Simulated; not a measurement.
## BeHg2 (built on the sites of a database entry of CaHg2), mode at q = (0, 0, 0.25) of 157.0i cm⁻¹, pattern of space group no. 191: energy from the parent against largest atomic shift, fitted and tested on a withheld row

System: BeHg2 (built on the sites of a database entry of CaHg2), mode at q = (0, 0, 0.25) of 157.0i cm⁻¹, pattern of space group no. 191, 4 Be and 8 Hg in the cell. Cell as run: a = 4.953, b = 4.953, c = 10.971 Å, angles 90.0, 90.0, 60.0°, 12 atoms. From the study “BeHg2 (built on the sites of a database entry of CaHg2): following an unstable mode”.

Method: DFT PBEsol, scalar-relativistic, plane waves, PAW. Settings shared by all rows: cutoff 420 eV, Methfessel-Paxton occupations, smearing width 0.2 eV. Each path keeps the symmetry of its pattern, so a lower phase may lie along a pattern not tried. Spin-orbit coupling is left out, which can matter for the heavy elements here. The starting cell was built on a prototype and not taken from a measurement, so the phase need not exist.

Results; the value marked ? is withheld:

```
largest atomic shift (Å)  energy from the parent (meV/atom)
                       0                               0.00
                    0.04                              -0.24
                    0.08                              -0.89
                    0.14                              -2.20
                    0.22                                  ?
                    0.32                               0.03
                    0.45                              28.32
```

**Question.** What energy from the parent should the row at largest atomic shift = 0.22 Å hold? Fit a suitable law to the other rows.

**Law.** Measured from the parent, where it is zero, the energy is expanded in even powers of the amplitude, as for a mode whose two signs are alike. In symbols, E = c2 u² + c4 u⁴ + c6 u⁶, with energy from the parent in meV/atom.

**Fit.** Least squares on 5 rows gives c2 = -140.052, c4 = 1358.82 and c6 = 115.642.

| largest atomic shift (Å) | computed | fit | computed − fit |
| --- | --- | --- | --- |
| 0.04 | -0.24 | -0.221 | -0.019 |
| 0.08 | -0.89 | -0.841 | -0.049 |
| 0.14 | -2.20 | -2.222 | 0.022 |
| 0.32 | 0.03 | 0.031 | -0.001 |
| 0.45 | 28.32 | 28.320 | 0.000 |

The quadratic term is negative, so the parent is unstable along this mode; the fit's minimum lies at u = 0.226 Å, 3.59 meV/atom down.

**Prediction.** At largest atomic shift = 0.22 Å the law predicts -3.582 meV/atom. The computed value is -3.35 meV/atom, 0.232 above the prediction. The row lies between fitted rows, so this is an interpolation. The miss is 9 times the rms residual of the fit, 0.026.

Wall times in the study that this comes from, which may hold more runs than are used here (PBEsol, BeHg2, cutoff 420 eV), all on 8 threads of AMD EPYC 9R45 (Zen 5), shared host:

| run | atoms | k-mesh | q-mesh | runs | wall time |
| --- | --- | --- | --- | --- | --- |
| SCF | 3 | 6×6×6 | – | 1 | 1.2 s |
| cell relaxation | 3 | 6×6×6 | – | 1 | 2.5 s |
| cell relaxation | 3 | 12×12×16 | – | 2 | 4.2 to 4.3 s each |
| SCF | 3 | 12×12×16 | – | 1 | 0.93 s |
| DFPT phonons | 3 | 12×12×16 | – | 1 | 26 s |
| DFPT phonons | 3 | 12×12×16 | 3×3×4 | 1 | 6.8 min |
| SCF | 6 | 9×9×8 | – | 6 | 1.2 to 1.5 s each |
| cell relaxation | 6 | 9×9×8 | – | 1 | 11 s |
| cell relaxation | 6 | 9×9×6 | – | 1 | 6.3 s |
| DFPT phonons | 6 | 9×9×6 | – | 1 | 46 s |
| SCF | 12 | 9×9×4 | – | 8 | 2.6 to 3.1 s each |

[Logs are printed without paths, hosts, clocks, repeated set-up lines and the standing remarks that a program may print on its own settings, such as how far it seeks lower states.]

[Hosts, paths, dates, database ids (printed as entryN), source tags and the programs' standing remarks are cut or masked in the printed files.]
